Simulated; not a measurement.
# ScI3 monolayer in a perpendicular field

What dipole does a perpendicular field induce in the ScI3 monolayer, and does the gap follow? A positive field points along +c.

Main program and level: unnamed code; plane-wave DFT, PBE-D3(BJ), built-in PAW, in the first sound run; inputs show where later runs differ.

Report form: the programs' logs are mostly left out.

## 1. The structure

The cell holds 8 atoms: 6 I and 2 Sc. Cell: a = 7.628 Å, b = 7.628 Å, c = 37.978 Å, α = 90.0°, β = 90.0°, γ = 120.0°. Vacuum lies along c.

## 2. Relaxation

The starting cell is a guess, so the in-plane lattice and the atoms are relaxed first, with the slab cut off from its images along the normal.

Contents of input.yaml:

```yaml
crystal:
  lattice:
    - [7.6275, 0.0, 0.0]
    - [-3.81375, 6.6056087674, 0.0]
    - [0.0, 0.0, 37.9781399995]
  atoms:
    - { symbol: I, position: [0.64, 0.0, 0.4542086579] }
    - { symbol: I, position: [0.0, 0.64, 0.4542086579] }
    - { symbol: I, position: [0.36, 0.36, 0.4542086579] }
    - { symbol: Sc, position: [0.3333333333, 0.6666666667, 0.5] }
    - { symbol: Sc, position: [0.6666666667, 0.3333333333, 0.5] }
    - { symbol: I, position: [0.36, 0.0, 0.5457913421] }
    - { symbol: I, position: [0.0, 0.36, 0.5457913421] }
    - { symbol: I, position: [0.64, 0.64, 0.5457913421] }
  periodic: [true, true, false]
kpoints:
  mp_grid: { grid: [6, 6, 1] }
hamiltonian:
  xc: pbe
  dispersion: d3bj
scf:
  occupations: { method: fermi_dirac, width: 0.05 }
  convergence: { dr2_threshold: 1.0e-09 }
relax:
  f_tol: 0.004
  max_steps: 90
  cell: {}
output:
  write_potential: true
  write_density: true
  volumetric_format: npy
```

Launch:

```sh
$ dft run input.yaml --threads 8 --pin off --max-ram 12288MiB --backend cpu --events-out ev --progress --plain --runs-dir out
```

Run time: 42 s. Hardware: 8 threads of Arm Neoverse V2, shared host; peak memory 4.6 GiB.

The steps of the relaxation:

| step | energy less that of the first step (eV) | largest force component (eV/Å) | volume (Å³) |
| --- | --- | --- | --- |
| 1 | 0.0000 | 0.5544 | 1913.50 |
| 2 | -0.3351 | 0.2172 | 1849.78 |
| 3 | -0.4508 | 0.0532 | 1787.41 |
| 4 | -0.5224 | 0.0287 | 1670.58 |
| 5 | -0.5237 | 0.0127 | 1679.63 |
| 6 | -0.5239 | 0.0002 | 1679.46 |
| 7* | -0.5201 | 0.0001 | 1679.46 |

Relaxation steps marked * repeat the geometry before them on a plane-wave basis chosen anew for their cell, so energy and pressure can jump there.

The run keeps the 12 symmetry operations that it works with, so distortions that break them were not tested.

| cell as run | before | after | change |
| --- | --- | --- | --- |
| a (Å) | 7.628 | 7.146 | -6.3 % |
| b (Å) | 7.628 | 7.146 | -6.3 % |

The atoms that moved most (Å, along periodic axes as changes of fractional coordinates times the final cell, across vacuum about the mean position):

```csv
atom,dx,dy,dz,length
I8,0.053,0.092,-0.062,0.123
I6,-0.106,0.000,-0.062,0.123
I1,0.106,0.000,0.062,0.123
I7,0.053,-0.092,-0.062,0.123
I2,-0.053,0.092,0.062,0.123
I3,-0.053,-0.092,0.062,0.123
```

Numbers from this step:

```yaml
gap_on_the_k_mesh: 2.043 eV
```

The lattice constant a goes from 7.628 to 7.146 Å.

## 3. Atoms held, field 0, start network

A sawtooth potential applies the field, turning back in the middle of the vacuum. With the dipole correction the typed value is the field outside the slab. The induced dipole is small, so the SCF threshold is tight.

The cell differs from the one that the last finished run ended in (c 37.978 → 21.355 Å).

Contents of input.yaml:

```yaml
crystal:
  lattice:
    - [7.1458364703, 0.0, 0.0]
    - [-3.5729182351, 6.1884759146, 0.0]
    - [0.0, 0.0, 21.3548346259]
  atoms:
    - { symbol: I, position: [0.6548998778, 0.0, 0.4214502317] }
    - { symbol: I, position: [0.0, 0.6548998778, 0.4214502317] }
    - { symbol: I, position: [0.3451001222, 0.3451001222, 0.4214502317] }
    - { symbol: Sc, position: [0.3333333333, 0.6666666667, 0.5] }
    - { symbol: Sc, position: [0.6666666667, 0.3333333333, 0.5] }
    - { symbol: I, position: [0.3451001222, 0.0, 0.5785497683] }
    - { symbol: I, position: [0.0, 0.3451001222, 0.5785497683] }
    - { symbol: I, position: [0.6548998778, 0.6548998778, 0.5785497683] }
kpoints:
  mp_grid: { grid: [6, 6, 1] }
  band_path:
    path: [[0, 0, 0], [0.5, 0, 0], [0.33333333, 0.33333333, 0], [0, 0, 0]]
    npoints: 16
hamiltonian:
  xc: pbe
  dispersion: d3bj
scf:
  occupations: { method: fermi_dirac, width: 0.02585 }
  convergence: { dr2_threshold: 1.0e-10 }
efield:
  axis: 3
  dipole_correction: true
  ramp_position: 0.97
  ramp_width: 0.06
  amplitude: 0
output:
  dos: { projected: true, e_range: [-6, 5] }
  bader: true
  write_potential: true
  write_density: true
  volumetric_format: npy
  elf: true
```

It took 29 s on 8 threads; peak memory 4.3 GiB.

This step gave:

```yaml
dipole_along_the_normal: 1.47e-6 e·Å
gap_along_the_path: 2.043 eV
smallest_direct_gap_along_the_path: 2.260 eV
ionisation_energy_upper_face: 6.126 eV
electron_affinity_upper_face: 4.084 eV
gap_the_smaller_of_path_and_mesh: 2.043 eV
```

Running mean over a fixed 2.5 Å (it still follows the layers) of the planar mean; the ramp of the sawtooth is left out. Table of electron's electrostatic potential energy less the Fermi level by z:

```
z (Å)  electron's electrostatic potential energy less the Fermi level (eV)
  3.0                                                                 5.12
  3.5                                                                 5.12
  4.0                                                                 5.12
  4.5                                                                 5.12
  5.0                                                                 5.12
  5.5                                                                 5.11
  6.0                                                                 5.08
  6.5                                                                 4.94
  7.0                                                                 4.33
  7.5                                                                 3.10
  8.0                                                                 1.83
  8.5                                                                0.374
  9.0                                                               -0.883
  9.5                                                                -1.97
 10.0                                                                -2.29
 10.5                                                                -2.43
 11.0                                                                -2.38
 11.5                                                                -2.26
 12.0                                                                -1.71
 12.5                                                               -0.534
 13.0                                                                0.794
 13.5                                                                 2.21
 14.0                                                                 3.47
 14.5                                                                 4.59
 15.0                                                                 5.00
 15.5                                                                 5.09
 16.0                                                                 5.11
 16.5                                                                 5.12
 17.0                                                                 5.12
 17.5                                                                 5.12
 18.0                                                                 5.12
```

The density of states has structure finer than the step of the table below, so its rows give means over 0.2 eV, whole bins alone (the curve runs from -6 to 3.02 eV). Peaks (eV: height): -2.64: 35.6, -2.58: 38.7, -1.48: 37.8, 1.11: 39.3, 1.55: 68.4, 2.71: 60.8, 2.77: 54.4.

Table of density of states by energy, zero at the Fermi level of the run, which the smearing sets inside the gap; means over each step:

```csv
energy (eV),density of states (states/eV a cell)
-4.6,0
-4.4,1.43
-4.2,8.74
-4.0,9.57
-3.8,2.83
-3.6,17.3
-3.4,10.4
-3.2,8.22
-3.0,9.43
-2.8,8.22
-2.6,22.5
-2.4,8.08
-2.2,15.3
-2.0,11.7
-1.8,13.1
-1.6,12.8
-1.4,14.3
-1.2,7.39
-1.0,0.904
-0.8,0
-0.6,0
-0.4,0
-0.2,0
0.0,0
0.2,0
0.4,0
0.6,0
0.8,0
1.0,3.67
1.2,15.4
1.4,10.3
1.6,21.1
1.8,8.67
2.0,0
2.2,0
2.4,5.05
2.6,18.3
2.8,16.4
```

Projected DOS per atom over height of the atomic layer and energy from the Fermi level. Layers: I3 Sc2 I3 from below.

Ten even steps from '_' (0.0 states/eV) to '@' (6.7 states/eV), each cell a mean:
```
__**__
__--__
__..__
__@@__
__##__
______
______
______
______
______
::__::
::__::
--__--
--..--
......
::__::
::__::
..__..
______
______
______
______
```
Columns: height of the atomic layer (Å) from 9 to 12.4; rows upwards: energy from the Fermi level (eV) from -5.96 to 2.95.

Electronic bands along the path, in eV, zero at the Fermi level of the run, which the smearing sets inside the gap:

```
  point  band 59  band 60  band 61  band 62  band 63  band 64  band 65  band 66
      Γ    -1.44    -1.44    -1.01    -1.01     1.31     1.31     1.34     1.39
halfway    -1.75    -1.50    -1.48    -1.18     1.19     1.26     1.39     1.60
      M    -1.82    -1.61    -1.51    -1.22     1.04     1.12     1.44     1.52
halfway    -1.72    -1.67    -1.45    -1.30     1.06     1.09     1.33     1.54
      K    -1.68    -1.68    -1.41    -1.41     1.08     1.08     1.23     1.56
halfway    -1.61    -1.54    -1.49    -1.25     1.20     1.21     1.36     1.58
      Γ    -1.44    -1.44    -1.01    -1.01     1.31     1.31     1.34     1.39
```

Valence density in the ca plane at fractional y = 0.333, with atoms of I and Sc within 0.2 Å of it. It is the smooth field of the valence electrons, not physical close to the nuclei.

Values in e/Å³, 10 rows by 16 columns, each cell a mean:
```
 0  0  0  0  0  0  0  0  0  0  7  2  0  0  0  0
 0  0  0  0  0  0  0  0  0  0  1  0  0  0  0  0
 0  0  0  0  0  0  0  0  2  2  0  0  0  0  0  0
 0  0  0  0  0  0  0  0  3  3  0  0  0  0  0  0
 0  0  0  0  0  0  0  0  1  0  0  0  0  0  0  0
 0  0  0  0  0  0  1  3  0  0  0  0  0  0  0  0
 0  0  0  0  0  0  3 11  1  0  0  0  0  0  0  0
 0  0  0  0  0  0  1  2  0  0  0  0  0  0  0  0
 0  0  0  0  0  0  0  0  0  0  1  0  0  0  0  0
 0  0  0  0  0  0  0  0  0  0  9  2  0  0  0  0
```
Columns run along c (16.0 Å, from fractional 0.09 to 0.84 of the cell), rows up along a (7.1 Å). Atoms in or near the plane, at fractional coordinates: I at (0.42, 0.35), Sc at (0.50, 0.67), I at (0.58, 0.00).

ELF in the ca plane at fractional y = 0.333, with atoms of I and Sc within 0.2 Å of it. It is the smooth field of the valence electrons, not physical close to the nuclei.

Ten even steps from '0' (0.00) to '9' (0.80), each cell a mean:
```
00000000000000000000000048863247997420000000
00000000000000000000000027976578996410000000
00000000000000000000110003798889974200000000
00000000000000000001110133368887631000000000
00000000000000000001102788513432100000000000
00000000000000000000005846820000000000000000
00000000000000000000005835820000000000000000
00000000000000000123313888510100000000000000
00000000000000124678873343101100000000000000
00000000000001358998898410011100000000000000
00000000000012589986678841000000000000000000
00000000000013689863357861000000000000000000
00000000000013689853347862000000000000000000
00000000000012589874468851000000000000000000
00000000000001469987789731145543210000000000
00000000000000146888898412688888742100000000
00000000000000012456653115888789975210000000
00000000000000000001110037875468996410000000
00000000000000000000000048862437997420000000
```
Columns run along c (16.0 Å, from fractional 0.09 to 0.84 of the cell), rows up along a (7.1 Å). Atoms in or near the plane, at fractional coordinates: I at (0.42, 0.35), Sc at (0.50, 0.67), I at (0.58, 0.00).

Electrostatic potential energy in the ca plane at fractional y = 0.333, with atoms of I and Sc within 0.2 Å of it. With pseudopotentials it is smooth inside the atoms' cores, unlike the true potential.

Ten even steps from '0' (-22 eV) to '9' (4 eV), each cell a mean:
```
99999999999999999999999998308960589999999999
99999999999999999999999888511212799999999999
99999999999999999999988777753246899999999999
99999999999999999999886423567788999999999999
99999999999999999999873000157899999999999999
99999999999999999999861000037899999999999999
99999999999999999999850000037899999999999999
99999999999999999999862000057899999999999999
99999999999999999988776322478999999999999999
99999999999999999863356767789999999999999999
99999999999999998511104788899999999999999999
99999999999999997228931689999999999999999999
99999999999999997139950689999999999999999999
99999999999999998315612799999999999999999999
99999999999999998621126899999999999999999999
99999999999999999876678999987678999999999999
99999999999999999999899999741125899999999999
99999999999999999999999998503521699999999999
99999999999999999999999998319971589999999999
```
Columns run along c (16.0 Å, from fractional 0.09 to 0.84 of the cell; values clipped at the 3rd and 97th percentile), rows up along a (7.1 Å). Atoms in or near the plane, at fractional coordinates: I at (0.42, 0.35), Sc at (0.50, 0.67), I at (0.58, 0.00).

The gap is 2.04 eV, with the valence edge 6.13 eV and the conduction edge 4.08 eV under the upper vacuum level. Spin-orbit coupling, left out in this run, matters for the bands of elements this heavy.

## 4. Atoms held, field 0.1 V/Å

Edit input.yaml of step 3 so:

```diff
@@ -28,8 +28,6 @@
   dipole_correction: true
-  ramp_position: 0.97
-  ramp_width: 0.06
-  amplitude: 0
+  ramp_position: 0.9574
+  ramp_width: 0.0852
+  amplitude: 0.1
 output:
-  dos: { projected: true, e_range: [-6, 5] }
-  bader: true
   write_potential: true
@@ -37,2 +35 @@
   volumetric_format: npy
-  elf: true
```

The job ended after 24 s (8 threads; peak memory 4.2 GiB; 3.1 min of CPU time).

The dipole is 0.131 e·Å, and the gap 2.042 eV.

## 5. Single point, field -0.1 V/Å

Edit input.yaml of step 4 so:

```diff
@@ -30,3 +30,3 @@
   ramp_width: 0.0852
-  amplitude: 0.1
+  amplitude: -0.1
 output:
```

Wall time 24 s (8 threads); peak memory 4.2 GiB; 3.1 min of CPU time.

The dipole is -0.131 e·Å, and the gap 2.042 eV.

## 6. Single point, field 0.2 V/Å

Edit input.yaml of step 5 so:

```diff
@@ -30,3 +30,3 @@
   ramp_width: 0.0852
-  amplitude: -0.1
+  amplitude: 0.2
 output:
```

Wall time 24 s (8 threads); peak memory 4.2 GiB; 3.1 min of CPU time.

The dipole is 0.262 e·Å, and the gap 2.041 eV.

## 7. Single point, field -0.2 V/Å

Edit input.yaml of step 6 so:

```diff
@@ -30,3 +30,3 @@
   ramp_width: 0.0852
-  amplitude: 0.2
+  amplitude: -0.2
 output:
```

Wall time 24 s (8 threads); peak memory 4.2 GiB; 3.1 min of CPU time.

The dipole is -0.262 e·Å, and the gap 2.041 eV.

## 8. Atoms held, field 0.35 V/Å

Edit input.yaml of step 7 so:

```diff
@@ -28,6 +28,8 @@
   dipole_correction: true
-  ramp_position: 0.9574
-  ramp_width: 0.0852
-  amplitude: -0.2
+  ramp_position: 0.93
+  ramp_width: 0.1401
+  amplitude: 0.35
 output:
+  dos: { projected: true, e_range: [-6, 5] }
+  bader: true
   write_potential: true
@@ -35 +37,2 @@
   volumetric_format: npy
+  elf: true
```

It took 31 s on 8 threads; peak memory 4.3 GiB; 4 min of CPU time.

The dipole is 0.459 e·Å, and the gap 2.037 eV.

## 9. Response, atoms held

This step: plane-wave DFT, PBE-D3(BJ), built-in PAW; response to a field along the normal, atoms held.

The dipoles give the slope, and the difference of two potentials shows where the field is screened.

This step gave:

```
equivalent conductor thickness p/(ε₀AE) : 5.368 Å
distance between the outer atoms        : 3.355 Å
```

Table of dipole of the cell by applied field:

```csv
applied field (V/Å),dipole of the cell (e·Å)
-0.200,-0.262
-0.100,-0.131
0.000,1.5e-6
0.100,0.131
0.200,0.262
0.350,0.459
```

Local field over the applied field, running mean. From the potentials at -0.1 and 0.1 V/Å; running mean over 2.5 Å. The local field over applied field by z:

```
z (Å)  local field over applied field
  4.5                           0.999
  5.0                           0.995
  5.5                           0.986
  6.0                           0.960
  6.5                           0.898
  7.0                           0.780
  7.5                           0.619
  8.0                           0.443
  8.5                           0.280
  9.0                           0.166
  9.5                           0.125
 10.0                           0.126
 10.5                           0.129
 11.0                           0.128
 11.5                           0.125
 12.0                           0.130
 12.5                           0.191
 13.0                           0.324
 13.5                           0.495
 14.0                           0.668
 14.5                           0.820
 15.0                           0.921
 15.5                           0.970
 16.0                           0.990
 16.5                           0.997
 17.0                           0.999
```

Electrons, planar mean, per unit field. Table of induced electron density by z:

```
z (Å)  induced electron density (e/Å³ per V/Å)
  4.5                                   5.6e-6
  5.0                                   1.9e-5
  5.5                                   6.0e-5
  6.0                                   1.9e-4
  6.5                                   5.2e-4
  7.0                                  0.00133
  7.5                                  0.00276
  8.0                                  0.00337
  8.5                                  0.00152
  9.0                                   7.7e-4
  9.5                                  -9.3e-5
 10.0                                 -0.00132
 10.5                                  -4.7e-4
 11.0                                   8.9e-4
 11.5                                  0.00102
 12.0                                   2.2e-5
 12.5                                 -0.00115
 13.0                                 -0.00201
 13.5                                 -0.00348
 14.0                                 -0.00232
 14.5                                 -0.00103
 15.0                                  -3.9e-4
 15.5                                  -1.4e-4
 16.0                                  -4.3e-5
 16.5                                  -1.3e-5
 17.0                                  -3.9e-6
```

The smaller of the gaps on the path and on the k-mesh, counted as 0 under 0.03 eV. The gap by applied field:

```
applied field (V/Å)  gap (eV)
             -0.200      2.04
             -0.100      2.04
              0.000      2.04
              0.100      2.04
              0.200      2.04
              0.350      2.04
```

By hand: between -0.1 and 0.1 V/Å the dipole changes by 0.2624 e·Å, a slope of 1.312 e·Å²/V. A perfect conductor of thickness t has p = ε₀AEt, so t = 180.95 × 1.312 / 44.222 = 5.37 Å (e/ε₀ = 180.95 V·Å, A in Å²).

The induced dipole is that of a conductor 5.37 Å thick.

## 10. Field on, atoms free, field 0.1 V/Å

This step: plane-wave DFT, PBE-D3(BJ), built-in PAW.

Now the atoms may follow the field. A weak field makes forces of meV/Å to tens of meV/Å, so the force tolerance is set well below the usual one.

Edit input.yaml of step 8 so:

```diff
@@ -16,5 +16,2 @@
   mp_grid: { grid: [6, 6, 1] }
-  band_path:
-    path: [[0, 0, 0], [0.5, 0, 0], [0.33333333, 0.33333333, 0], [0, 0, 0]]
-    npoints: 16
 hamiltonian:
@@ -28,8 +25,9 @@
   dipole_correction: true
-  ramp_position: 0.93
-  ramp_width: 0.1401
-  amplitude: 0.35
+  ramp_position: 0.9574
+  ramp_width: 0.0852
+  amplitude: 0.1
+relax:
+  f_tol: 0.001
+  max_steps: 60
 output:
-  dos: { projected: true, e_range: [-6, 5] }
-  bader: true
   write_potential: true
@@ -37,2 +35 @@
   volumetric_format: npy
-  elf: true
```

The job ended after 14 s (8 threads; peak memory 2.5 GiB).

No atom moved by 0.005 Å in the relaxation.

This step gave:

| Item | Value |
| --- | --- |
| gap on the k-mesh | 2.043 eV |
| dipole along the normal | 0.1360 e·Å |

The relaxation took 3 steps and lowered the energy by 2.4e-4 eV; the largest force on the free atoms ends at 1.7e-4 eV/Å.

The dipole is 0.136 e·Å, and the gap on the mesh 2.043 eV.

## 11. Relaxing in the field, field -0.1 V/Å

The opposite sign, again from the field-free geometry; the difference of the two cancels what relaxes without a field.

Edit input.yaml of step 10 so:

```diff
@@ -27,3 +27,3 @@
   ramp_width: 0.0852
-  amplitude: 0.1
+  amplitude: -0.1
 relax:
```

The job ended after 14 s (8 threads; peak memory 2.5 GiB).

No atom moved by 0.005 Å in the relaxation.

This step gave:

* dipole along the normal: -0.1360 e·Å

The relaxation took 3 steps and lowered the energy by 2.4e-4 eV; the largest force on the free atoms ends at 1.7e-4 eV/Å.

The dipole is -0.136 e·Å, and the gap on the mesh 2.043 eV.

(Part 1 of 2 ends here.)

[Logs are printed without paths, hosts, clocks, repeated set-up lines and the standing remarks that a program may print on its own settings, such as how far it seeks lower states.]

[Hosts, paths, dates, database ids (printed as entryN), source tags and the programs' standing remarks are cut or masked in the printed files.]

[Maps of the electrostatic potential energy from the program leave out the sawtooth potential of an applied field or a dipole correction, so their vacuum need not be flat; planar profiles and work functions include it.]

[The density of states shown here was stored with 400 of the rows of the run's finer table, so its peaks can read low, often by over a quarter, or be missed, and its means over a window can be off by a tenth or more.]
